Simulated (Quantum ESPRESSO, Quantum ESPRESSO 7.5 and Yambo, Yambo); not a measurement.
**PtS2 (1T monolayer): one start, several treatments of the self-energy**

How much does the gap of PtS2 (1T monolayer) depend on the approximation to the self-energy?

Method: PBE and many-body steps on it, plane waves, in Quantum ESPRESSO 7.5 and Yambo 5.3.0.

### 1. Set-up

The cell holds 3 atoms: 1 Pt and 2 S. Cell: a = 3.574 Å, b = 3.574 Å, c = 15.000 Å, α = 90.0°, β = 90.0°, γ = 120.0°. Vacuum lies along c.

The structure was relaxed with PBE. The runs that relaxed it are not among those shown. Spin-orbit coupling is left out unless a step names it.

### 2. Empty states on the mesh, 6×6×1 mesh, 449 bands

This step: Quantum ESPRESSO 7.5; DFT, PBE, plane waves, norm-conserving pseudopotentials.

The sums over transitions need many empty states on a uniform mesh; this step solves for them.

pw.in

```
&control
  calculation = 'nscf'
  prefix = 'x'
  outdir = 'o'
  pseudo_dir = 'pseudo'
/
&system
  ibrav = 0
  nat = 3
  ntyp = 2
  ecutwfc = 76.0
  nbnd = 449
  force_symmorphic = .true.
/
&electrons
  conv_thr = 1e-9
  electron_maxstep = 80
  diago_full_acc = .true.
  diago_thr_init = 5e-6
/
ATOMIC_SPECIES
  Pt 195.08 Pt.upf
  S 32.06 S.upf
CELL_PARAMETERS angstrom
  3.5735305101 -0.0000000000 0.0000000000
  -1.7867652550 3.0947682029 0.0000000000
  0.0000000000 0.0000000000 15.0000000000
ATOMIC_POSITIONS crystal
  Pt 0.0000000000 0.0000000000 0.5000000000
  S 0.3333333333 0.6666666667 0.5818569087
  S 0.6666666667 0.3333333333 0.4181430913
K_POINTS automatic
  6 6 1 0 0 0
```

On the command line:

```bash
$ OMP_NUM_THREADS=1 mpirun -n 8 pw.x -nk 4 -in pw.in > pw.out
```

What it wrote:

```text
Program PWSCF v.7.5 starts

     This program is part of the open-source Quantum ESPRESSO suite
     for quantum simulation of materials; please cite
         "P. Giannozzi et al., J. Phys.:Condens. Matter 21 395502 (2009);
         "P. Giannozzi et al., J. Phys.:Condens. Matter 29 465901 (2017);
         "P. Giannozzi et al., J. Chem. Phys. 152 154105 (2020);
     in publications or presentations arising from this work. More details at

     Atomic positions and unit cell read from directory:
     o/x.save/

     Message from routine setup:
[...]
110.2018

          k = 0.0000 0.3849 0.0000 ( 12540 PWs)   bands (ev):

[...]
29.2747  29.2888  29.5043  29.5060  30.0552  30.8745  31.0773  31.2221
     [... 45 further rows ...]
   107.2431 107.5020 107.6476 107.8176 107.8981 108.1865 108.2715 108.3786
   108.4136

          k = 0.0000-0.5774 0.0000 ( 12518 PWs)   bands (ev):

     [... further k-points ...]

     highest occupied, lowest unoccupied level (ev):    -0.8916    1.1476

     XML data file, pseudopotentials, collected wavefunctions

=------------------------------------------------------------------------------=
   JOB DONE.
=------------------------------------------------------------------------------=
```

Elapsed: 96 s, on 8 MPI ranks of Arm Neoverse V2, shared host; peak memory 2.5 GiB.

This step gave:

| Property | Result |
| --- | --- |
| gap | 2.039 eV |
| k of the valence top | 0.1667, 0.1667, 0 |
| k of the conduction bottom | 0, 0.1667, 0 |
| least direct gap | 2.065 eV |
| k points computed | 7 |
| lowest point of the top converged band, above the valence top | 108.0712 eV |

On this mesh the gap is 2.039 eV.

The density comes from a self-consistent run that is not shown.

### 3. Conversion and set-up

This step: Yambo 5.3.0; conversion and set-up on PBE, plane waves, norm-conserving pseudopotentials.

The states are converted to the many-body program's format and the q mesh is built.

On the command line:

```bash
$ (cd o/x.save; p2y > p2y.log; mv SAVE ../..); yambo > setup.log
```

What it wrote:

```text
 Yambo, version 5.3.0

 [02] CORE Variables Setup
 =========================

  [02.01] Unit cells
  ==================

  Cell kind             :  HCP
  Atoms in the cell     :  Pt  S
  number of Pt atoms    :  1
  number of S  atoms    :  2

  List of atomic masses
  Mass of Pt    :  195.0800
  Mass of S     :  32.06000

  List of atomic coordinates    : [cc]
  Pt1       :   0.00000   0.00000  14.17295  order 1
  S1       : -0.27466E-09   3.8988       16.493      order 2
  S2       :   3.37650   1.94942  11.85264  order 3

[...]
BZ  Q-points                                      :   36

 K/Q-points units:
 rlu = crystal or reduced units; cc = cartesian coordinates; iku = interal k-units

 Q [1]          [rlu]:  0.000000  0.000000  0.000000
 Q [2]          [rlu]:  0.14930E-16  0.16667       0.0000
 Q [3]          [rlu]:  0.29860E-16  0.33333       0.0000
 Q [4]          [rlu]: -0.44790E-16 -0.50000       0.0000
 Q [5]          [rlu]:  0.166667  0.166667  0.000000
 Q [6]          [rlu]:  0.166667  0.333333  0.000000
 Q [7]          [rlu]:  0.333333  0.333333  0.000000

  [03.01] X indexes
  =================

   [03.01.01] Sigma indexes
   ========================

 [06] Game Over & Game summary
```

### 4. G0W0, Godby-Needs plasmon pole

G0W0 replaces the xc potential by the self-energy, built once from these orbitals. Only a window of levels is corrected, while the sums run over the empty bands that the input names.

This step: G0W0 on PBE, plane waves, norm-conserving pseudopotentials.

gw2.in

```
HF_and_locXC
gw0
dyson
ppa
em1d
rim_cut
rim_w
RandQpts= 3000000
RandGvec= 100 RL
CUTGeo= "slab z"
RandGvecW= 9 RL
EXXRLvcs= 76 Ry
VXCRLvcs= 304 Ry
Chimod= "HARTREE"
% BndsRnXp
 1 | 216 |
%
NGsBlkXp= 13 Ry
% LongDrXp
 1 | 1 | 0 |
%
% GbndRnge
 1 | 216 |
%
DysSolver= "n"
ExtendOut
PPAPntXp= 27.21138 eV
% QPkrange
 5 | 5 | 14 | 17 |
 2 | 2 | 14 | 17 |
 1 | 1 | 14 | 17 |
%
```

On the command line:

```bash
$ OMP_NUM_THREADS=1 mpirun -n 8 yambo -F gw2.in -J gw2 -C gw2 > gw2.log
```

What it wrote:

```text
 Yambo, version 5.3.0

 [02] CORE Variables Setup
 =========================

  [... cell, symmetries and grids as in the set-up ...]

  [02.05] Energies & Occupations
  ==============================

  [X] === General ===
  [X] Electronic Temperature                        :  0.000000  0.000000 [eV K]
  [X] Bosonic    Temperature                        :  0.000000  0.000000 [eV K]
  [X] Finite Temperature mode                       : no
  [X] El. density                                   :  0.18084E+24 [cm-3]
  [X] Fermi Level                                   : -0.891555 [eV]

  [X] === Gaps and Widths ===
  [X] Conduction Band Min                           :  2.039191 [eV]
  [X] Valence Band Max                              :  0.000000 [eV]
  [X] Filled Bands                                  :  15
  [X] Empty Bands                                   :    16   449
  [X] Direct Gap                                    :  2.064824 [eV]
  [X] Direct Gap localized at k                     :  2
  [X] Indirect Gap                                  :  2.039191 [eV]
  [X] Indirect Gap between kpts                     :   5   2
  [X] Last valence band width                       :  1.366428 [eV]
  [X] 1st conduction band width                     :  1.156563 [eV]

 [03] Transferred momenta grid and indexing
 ==========================================

 IBZ Q-points                                      :   7
 BZ  Q-points                                      :   36

 K/Q-points units:
 rlu = crystal or reduced units; cc = cartesian coordinates; iku = interal k-units

 Q [1]          [rlu]:  0.000000  0.000000  0.000000
 Q [2]          [rlu]:  0.14930E-16  0.16667       0.0000
 Q [3]          [rlu]:  0.29860E-16  0.33333       0.0000
 Q [4]          [rlu]: -0.44790E-16 -0.50000       0.0000
 Q [5]          [rlu]:  0.166667  0.166667  0.000000
 Q [6]          [rlu]:  0.166667  0.333333  0.000000
 Q [7]          [rlu]:  0.333333  0.333333  0.000000

 [04] Coloumb potential Random Integration (RIM)
 ===============================================

 Performing RIM of v_slab

  [04.01] RIM initialization
  ==========================

  * Diagonal components only detected *

  8 x (sBL volume)        :  0.049239 [a.u.]
  sBZ random points       :  3000000
  Points outside the sBZ  :  24000829
  RL volume               :  0.221578 [a.u.]
  Integrated volume       :  0.221570 [a.u.]

  [04.02] RIM integrals
  =====================

  Gamma point sphere radius             :  0.042044 [a.u.]
  Points outside the sphere             :  2398884
  [Int_sBZ(q=0) 1/q^2]*(Vol_sBZ)^(-1/3) =:  7.536468
                                 should be <:  7.795600

  Summary of Coulomb integrals for non-metallic bands |Q|[au] RIM/Bare

  Q [1] 0.100000E-4 0.966759 * Q [2] 0.179061 1.020815
  Q [5] 0.310143 1.030994 * Q [3] 0.358123 1.027338
  Q [6] 0.473752 1.018738 * Q [4] 0.537184 1.015068
  Q [7] 0.620286 1.011578
  Non-periodic chartesian directions : none
  Optical renormalization            :  28.34589 [au]
  Polarizability dimension           : length

 [05] Coloumb potential CutOffslab
 =================================

 Cut directionsZ
 Slab Cutoff:Z
 Symmetry test passed : yes

 [WARNING] [Xp] User bands 1-216 break level degeneracy

 [06] Dipoles
 ============

  [06.01] Setup: observables and procedures
  =========================================

  [WARNING] [x,Vnl] slows the Dipoles computation. To neglect it rename the ns.kb_pp file

 [07] Dynamic Dielectric Matrix (PPA)
 ====================================

 [SLK-Inversion]  Pools        :  2
 [SLK-Inversion]  BLACS grid   :  2  2

 [WR./gw2//ndb.pp]---------------------------------------------------------------
  Brillouin Zone Q/K grids (IBZ/BZ)                :    7   36    7   36
  RL vectors                                       :  15319 [WF]
  Coulomb cutoff potential                         : slab z
  Electronic Temperature                           :  0.000000 [K]
  Bosonic    Temperature                           :  0.000000 [K]
[...]
Field direction                                  :  0.707107E-5  0.707107E-5   0.00000
  BZ energy Double Grid                            : no
  BZ energy DbGd points                            : 0
  BZ Q point size factor                           : -1.000000
  X Optical Averaged directions                    : none

 [08] Local Exchange-Correlation + Non-Local Fock
 ================================================

 [VXC] Plane waves :  100255
 [EXS] Plane waves :  12631

 QP @ state[ 1 ] K range:  1  2
 QP @ state[ 1 ] b range:  14  17
 QP @ state[ 2 ] K range:   5   5
 QP @ state[ 2 ] b range:  14  17

 [xc] Functional : Perdew, Burke & Ernzerhof(X)+Perdew, Burke & Ernzerhof(C)
 [xc] LIBXC used to calculate xc functional
  PP Number of Atomic Species                      :  2
  NLCC RL compoments                               :  100255
  PP Number of Atomic Species                      :  2
  NLCC RL compoments                               :  100255

 [xc] E_xc :  -16.11413 [Ha]
      E_xc :  -32.22826 [Ry]

  Local XC kind (lXC) : Perdew, Burke & Ernzerhof(X)+Perdew, Burke & Ernzerhof(C)
  Non-Local XC kind (nlXC) : Hartree-Fock

  Corrections @ K [1] :  [eV]
 <14|nlXC|14> = -15.91240  0.40399E-17 <14|lXC|14> = -13.81681  0.37763E-15
 <15|nlXC|15> = -15.91240  0.10490E-16 <15|lXC|15> = -13.81681  0.37763E-15
 <16|nlXC|16> = -13.04646  0.49981E-17 <16|lXC|16> = -16.89906  0.000000
 <17|nlXC|17> = -13.04647  0.12512E-18 <17|lXC|17> = -16.89906  0.000000

  Corrections @ K [2] :  [eV]
 <14|nlXC|14> = -17.52587  0.92690E-17 <14|lXC|14> = -15.09466  0.47204E-16
 <15|nlXC|15> = -19.68713 -0.53024E-17 <15|lXC|15> = -16.66487 -0.37763E-15
[...]
Corrections @ K [5] :  [eV]
[...]
<15|nlXC|15> = -17.62419  0.26776E-17 <15|lXC|15> = -15.01165 -0.47204E-16
 <16|nlXC|16> = -12.08973 -0.68692E-17 <16|lXC|16> = -15.64451  0.000000
 <17|nlXC|17> = -12.79547  0.36624E-18 <17|lXC|17> = -16.45291  0.44254E-17

 [09] Dyson equation: Newton solver
 ==================================

  [09.01] RIM-W interpolation
  ===========================

  [WARNING] RIM-W works only for 2D semiconductors with slab cutoff
  Found compatible q grid: 2D
  q_min[ 1 ]:  0.16667      0.22209E-11   0.0000     [rlu]
   0.166667  0.083333  0.000000 [iku]
  q_min[ 2 ]:  0.62185E-11  0.16667       0.0000     [rlu]
   0.62185E-11  0.16667       0.0000     [iku]
  G-vectors :   9
  G-vectors loaded:   63
  Number of interpolated frequencies:  2

  Evaluating coefficients q = 0
  Evaluating coefficients q = 0

  [09.02] RIM-W integrals
  =======================

  8 x (sBL volume)        :  0.049239 [a.u.]
  sBZ random points       :  3000000
  Points outside the sBZ  :  24000829
  RL volume               :  0.221578 [a.u.]
  Integrated volume       :  0.221570 [a.u.]

  [09.03] RIM integrals
  =====================

  Comparison between head Wc = W - v averages: < Wc > [au] RIM-W/RIM

   < -Wc [Q = 1] > 0.357263E-1 0.440461E-4 * < -Wc [Q = 2] > 0.005443 0.005252
   < -Wc [Q = 3] > 0.975033E-3 0.955019E-3 * < -Wc [Q = 4] > 0.326624E-3 0.323080E-3
   < -Wc [Q = 5] > 0.001429 0.001395 * < -Wc [Q = 6] > 0.460593E-3 0.454849E-3
   < -Wc [Q = 7] > 0.213435E-3 0.211105E-3

  Comparison between head Wc = W - v averages: < Wc > [au] RIM-W/RIM

   < -Wc [G = 1,G`=0] > 0.357263E-1 0.440461E-4 * < -Wc [G = 2,G`=0] >-0.002270 0.000000
   < -Wc [G = 3,G`=0] >-0.002270 0.000000 * < -Wc [G = 4,G`=0] > 0.489974E-4  0.00000
   < -Wc [G = 5,G`=0] > 0.489529E-4  0.00000 * < -Wc [G = 6,G`=0] > 0.117286E-3  0.00000
   < -Wc [G = 7,G`=0] > 0.117327E-3  0.00000 * < -Wc [G = 8,G`=0] >-0.308837E-4  0.00000
   < -Wc [G = 9,G`=0] >-0.308847E-4  0.00000

 [10] G0W0 (W PPA)
 =================

 [  GW  ] Bands range     :    1  216
 [GW/PPA] G damping       :  0.100000 [eV]

 QP @ state[ 1 ] K range:  1  2
 QP @ state[ 1 ] b range:  14  17
 QP @ state[ 2 ] K range:   5   5
 QP @ state[ 2 ] b range:  14  17

  Sc/G bands                                       :    1  216
  Sc/G damping                                     :  0.100000 ev
  Sc bands terminator                              : no
  Sx RL components                                 :  12631

  QP @ state[ 1 ] K range                          :  1  2
  QP @ state[ 1 ] b range                          :  14  17
  QP @ state[ 2 ] K range                          :   5   5
  QP @ state[ 2 ] b range                          :  14  17
  GF energies kind                                 : Perdew, Burke & Ernzerhof(X)+Perdew, Burke & Ernzerhof(C)
  GF WF`s kind                                     : Perdew, Burke & Ernzerhof(X)+Perdew, Burke & Ernzerhof(C)
  Xs energies kind                                 : Perdew, Burke & Ernzerhof(X)+Perdew, Burke & Ernzerhof(C)
  Xs WF`s kind                                     : Perdew, Burke & Ernzerhof(X)+Perdew, Burke & Ernzerhof(C)

 [14] Game Over & Game summary
```

This step gave:

| Item | Value |
| --- | --- |
| G0W0 gap on the points computed | 3.273 eV |
| starting gap on the mesh | 2.039 eV |
| k of the valence top | 0, 0.1667, 0 |
| k of the conduction bottom | 0, 0.1667, 0 |
| least direct G0W0 gap on the computed points | 3.273 eV |
| Z at the valence top | 0.7463 |
| Z at the conduction bottom | 0.7529 |

The gap on the mesh goes from 2.04 eV to 3.27 eV, a correction of +1.23 eV.

(Part 1 of 2 ends here.)

[Paths, hosts, dates, memory and timing lines, banners, echoed tables and standing remarks are left out of the program output.]

[Logs are printed without paths, hosts, clocks, repeated set-up lines and the standing remarks that a program may print on its own settings, such as how far it seeks lower states.]

[Runs of the session that timed out or met a known fault of the program may be left out.]

[Hosts, paths, dates, database ids (printed as entryN), source tags and the programs' standing remarks are cut or masked in the printed files.]
